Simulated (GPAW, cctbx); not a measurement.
# Bonding in FeAg4 as X-rays see it

Aim: compute the bonding part of the density of FeAg4, find which reflections carry it, and see how it biases an ordinary refinement.

The start was made by putting kin elements into a known structure type; the compound need not exist, or be stable, in this form. All numbers below are calculated.

### 1. Relax the structure

The density hangs on the geometry, so cell and atoms are relaxed first, with the symmetry held. The cutoff is set higher than for the density because stress converges slowly with plane waves.

Settings: GPAW 26.7.0, PBE, 570 eV, 6×6×6 k-points, Fermi–Dirac width 0.1 eV, spin-polarised, BFGS to 0.03 eV/Å.

```text
cell
1.0
     0.000000000    0.000000000    4.091000000
    -3.294000000    3.294000000    2.045500000
    -3.294000000   -3.294000000    2.045500000
Ag Fe
4 1
Direct
0.603400000 0.602200000 0.191000000
0.396600000 0.397800000 0.809000000
0.794400000 0.809000000 0.602200000
0.205600000 0.191000000 0.397800000
0.000000000 0.000000000 0.000000000
```

```console
$ OMP_NUM_THREADS=1 mpirun -n 4 gpaw python run.py > gpaw.log
```

```text
BFGS:    0      -19.297366        0.505414
BFGS:    1      -19.307866        0.469165
BFGS:    2      -19.364807        0.091077
BFGS:    3      -19.366382        0.016679
cell  4.0208 4.9998 4.9998  80.70 66.29 66.29
volume 84.261 A^3, largest force 0.015 eV/A, largest stress 0.09 GPa
```

After 3 steps the volume has changed by -5.1 % and the energy by -0.069 eV; the largest stress left is 0.09 GPa. It took 3.9 min on 4 cores of AMD EPYC 7R43 64-Core Processor (Zen 3) (shared host), peak memory 1.3 GiB.

Relaxed structure: I4/m (no. 87), a = 6.4740 Å, b = 6.4740 Å, c = 4.0208 Å, α = 90.00°, β = 90.00°, γ = 90.00°.

```csv
atom,mult.,x,y,z
Ag1,8,0.6028,0.2046,0
Fe1,2,0,0,0
```

### 2. The all-electron density

X-rays see the whole electron density, so the PAW density is rebuilt with its core regions. Subtracting spherical free atoms from the same code cancels the cores and leaves the deformation density Δρ, the part due to bonding.

Settings: PBE, 450 eV, 7×7×7 k-points, Fermi–Dirac width 0.1 eV, spin-polarised; primitive cell of 5 atoms.

```console
$ OMP_NUM_THREADS=1 mpirun -n 4 gpaw python run.py > gpaw.log
```

```text
|iter:   1|       0s |  -23.269153 | -0.21 |       |  +3.0031|
|iter:   2|       4s |  -20.148658 | -1.70 | -0.96 |  +2.9114|
|iter:   3|       7s |  -19.749002 | -2.84 | -1.28 |  +2.9132|
...
|iter:  15|      49s |  -19.224005c| -6.27 | -4.21c|  +3.1508|
|iter:  16|      53s |  -19.224037c| -6.80 | -4.43c|  +3.1513|
|iter:  17|      57s |  -19.224049c| -7.96c| -4.76c|  +3.1514|
```

```text
gpts.py:43: UserWarning: Initial realspace grid (20,25,25) inconsistent with symmetries.
gpts.py:43: UserWarning: Initial realspace grid (20,25,25) inconsistent with symmetries.
gpts.py:43: UserWarning: Initial realspace grid (20,25,25) inconsistent with symmetries.
gpts.py:43: UserWarning: Initial realspace grid (20,25,25) inconsistent with symmetries.
gpts.py:70: UserWarning: Using symmetrized grid: (25,25,25).
gpts.py:70: UserWarning: Using symmetrized grid: (25,25,25).
gpts.py:70: UserWarning: Using symmetrized grid: (25,25,25).
gpts.py:70: UserWarning: Using symmetrized grid: (25,25,25).
grid (50, 50, 50)  electrons 214.000  moved by bonding 1.113 e
deformation density beyond 0.5 A of the nuclei: max 0.304, min -0.172 e/A^3
atom        x       y       z   Voronoi charge  moment
Ag1    0.6028  0.6017  0.1926      0.036       0.02
Ag2    0.3972  0.3983  0.8074      0.036       0.02
Ag3    0.7954  0.8074  0.6017      0.036       0.02
Ag4    0.2046  0.1926  0.3983      0.036       0.02
Fe5    0.0000  0.0000  0.0000     -0.143       2.98
mean inner potential of superposed free atoms 23.291 V
total magnetic moment 3.151 muB
```

Deformation density in a plane through the shortest contact of the Ag atom at the origin, in 0.01 e/Å³ (clipped at ±99); x from -1.6 to 4.4 Å, y from 2.4 down to -2.4 Å:

```text
  2   2  -5  -5  -4  -4  -4   2   2  -3  -5  -9  -5  -4   1   1
  2   2   0  -4  -6  -4   0   2   2   1  -2  -5  -4   0   1   1
  2   2   2   2   2   2   2   2   2   2   2   2   2   2   2   1
  2   2   2   2   2   2   2   2   2   2   2   2   2   2   2   2
  2   1   0  -5  -7  -5   0   2   2   0  -5  -6  -5   0   2   2
  2   2  -5  -4   .  -5  -4   2   2  -5  -4   .  -4  -5   2   2
  2   2  -6   .   .   .  -6   2   2  -6   .   .   .  -6   2   2
  2   2  -5  -4   .  -4  -5   2   2  -4  -5   .  -4  -5   2   2
  2   2   0  -5  -6  -5   0   2   2   0  -5  -7  -5   0   1   2
  2   2   2   2   2   2   2   2   2   2   2   2   2   2   2   2
  1   2   2   2   2   2   2   2   2   2   2   2   2   2   2   2
  1   1   0  -4  -5  -2   1   2   2   0  -4  -6  -4   0   2   2
  1   1  -4  -5  -9  -5  -3   2   2  -4  -4  -4  -5  -5   2   2
```

Atoms in or within 0.15 Å of the plane: Ag (0.0, 0.0), Ag (2.8, 0.0) Å. Dots mark points within about 0.45 Å of a nucleus; large values next to them are atomic features.

Fe gains most (-0.14 e) and Ag loses most (+0.04 e), which isn't the order of electronegativity: valence and coordination count too, and Voronoi cells cut space at the midplane whatever the atoms' sizes. Along the shortest contact from the Ag atom at the map's origin, Ag–Ag at 2.83 Å, Δρ is +0.03 e/Å³ at the midpoint: little piles up between the atoms, as is usual in a metallic crystal, which this run finds. At the midpoints of other shortest contacts it is +0.02 (Ag–Fe, 2.85 Å) e/Å³. Point values carry grid noise of about 0.01 e/Å³. The cell's moment is 3.15 μB; the largest inside an atomic sphere is 2.98 μB. The run needed 17 iterations, 72 s.

### 3. Structure factors

The Fourier components of Δρ, added to those of the free atoms, give the static X-ray structure factors; the Mott–Bethe relation turns them into the Fourier components V of the potential that fast electrons feel.

```text
static structure factors of the conventional cell: F in electrons, V (Mott-Bethe) in volts
   h  k  l      d  |F| table  |F| free   |F| DFT   change   |V| free  |V| DFT  change %
   1  1  0  4.5778    31.551    31.473    31.107   -0.366     0.624    0.832     33.5
   0  1  1  3.4157    41.593    41.518    41.146   -0.372     1.149    1.267     10.3
   0  2  0  3.2370    49.327    49.250    48.869   -0.381     1.491    1.600      7.3
   1  2  1  2.3495   337.865   337.092   335.975   -1.117    13.569   13.737      1.2
   2  1  1  2.3495    35.386    35.429    35.090   -0.340     0.956    1.007      5.3
   2  2  0  2.2889    29.701    29.764    29.451   -0.313     0.739    0.784      6.0
   1  3  0  2.0473    46.039    46.103    45.773   -0.330     1.356    1.394      2.8
   3  1  0  2.0473   320.486   319.768   318.801   -0.967    12.216   12.327      0.9
   0  0  2  2.0104   318.916   318.213   317.341   -0.872    12.069   12.165      0.8
   0  3  1  1.9014    18.732    18.853    18.625   -0.228     0.358    0.380      6.3
   1  1  2  1.8407    25.805    25.916    25.716   -0.201     0.613    0.631      3.0
   0  2  2  1.7078    40.374    40.467    40.237   -0.230     1.112    1.130      1.6
   2  3  1  1.6395    16.333    16.447    16.272   -0.175     0.286    0.299      4.5
   3  2  1  1.6395    48.549    48.633    48.505   -0.127     1.376    1.385      0.7
```

The largest X-ray change is -1.12 e on 121, 0.3 % of |F|. For electrons V goes as (Z − F)/g², so a change of F counts against Z − F, which is small at low angle and wherever the atoms' terms cancel: |V| of 110 moves by +33.5 % (0.62 to 0.83 V) against -1.2 % in |F|. The tabulated Hartree–Fock atoms differ from the free DFT atoms by up to 0.77 e, so the choice of reference atom matters too.

### 4. Which functional?

The same geometry is run with other functionals, to see whether the bonding signal is larger than the spread between approximations. Free atoms are LDA for LDA and PBE otherwise; meta-GGAs and hybrids keep PBE cores. Any other changed setting is in the row's label.

```csv
run,ΔF 121 (e),ΔF 310 (e),ΔF 002 (e),q(Fe) (e),moved (e),time
PBE,-1.117,-0.967,-0.872,-0.143,1.113,72 s
LDA,-1.134,-0.963,-0.928,-0.147,1.049,52 s
r2SCAN,-0.938,-0.931,-0.586,-0.094,1.120,4.7 min
```

At the base's settings ΔF(121) spans -1.134 to -0.938 e, a spread of 18 % of the PBE value; over the three listed reflections the spread is at most 39 %, so the sign holds and the size hangs on the functional. Times are from shared hosts.

### 5. Refining ordinary atoms against data with bonding

Routine crystallography fits spherical atoms. To see the bias, intensities are simulated from tabulated atoms plus the DFT change ΔF, so that bonding alone can misfit (2764 reflections of the full sphere, merged to the counts below, to 0.5 Å, 0.5 % proportional noise plus counting noise, assumed isotropic U as listed, Δρ smeared by the mean U) and refined with cctbx over different ranges.

| range | data | R1 | GooF | U Ag1 (true 0.0039) | U Fe1 (true 0.0048) | largest shift (Å) | Δρ max, min (e/Å³) |
| --- | --- | --- | --- | --- | --- | --- | --- |
| all data | 381 | 0.0047 | 0.98 | 0.0039 | 0.0048 | 0.0001 | 0.50, -0.45 |
| low resolution, d > 0.84 | 84 | 0.0038 | 1.11 | 0.0038 | 0.0046 | 0.0002 | 0.17, -0.18 |
| high order, d < 0.75 | 260 | 0.0052 | 0.94 | 0.0039 | 0.0048 | 0.0001 | 0.27, -0.37 |
| occupancies free, d > 0.7 | 146 | 0.0041 | 1.02 | 0.0039 | 0.0049 | 0.0001 | 0.22, -0.21 |

With all data GooF is 0.98, so at this noise the bonding hardly shows; the top residual peak lies 2.01 Å from Fe and 2.01 Å from Fe. No U is off by more than 3 s.u. at low resolution. With Ag1 held at 1 and the scale free, the other occupancies refine to Fe1 1.004(0.002), within three s.u. of full.

### 6. Answer

Bonding moves 1.11 e in the primitive cell of FeAg4 and changes the structure factors of the conventional cell in the table above by at most 1.12 e (121, 0.3 %), and among reflections above 2 % of the strongest by up to 1.2 % (031). The shortest bond, Ag–Ag, has Δρ = +0.03 e/Å³ at its midpoint, with no localised bond charge. At the base's settings ΔF(121) spans -1.134 to -0.938 e, a spread of 18 % of the PBE value; over the three listed reflections the spread is at most 39 %, so the sign holds and the size hangs on the functional. With all data GooF is 0.98, so at this noise the bonding hardly shows. Limits: static density, frozen cores, no spin–orbit coupling; a ferromagnetic start is the only order tried, and the real ground state may be antiferromagnetic or insulating.

[Outputs are excerpts: Python notices, other lines and further rows are left out; steps that failed or that the build refused (PBEsol, TPSS) are not shown.]

[Logs are printed without paths, hosts, clocks, repeated set-up lines and the standing remarks that a program may print on its own settings, such as how far it seeks lower states.]
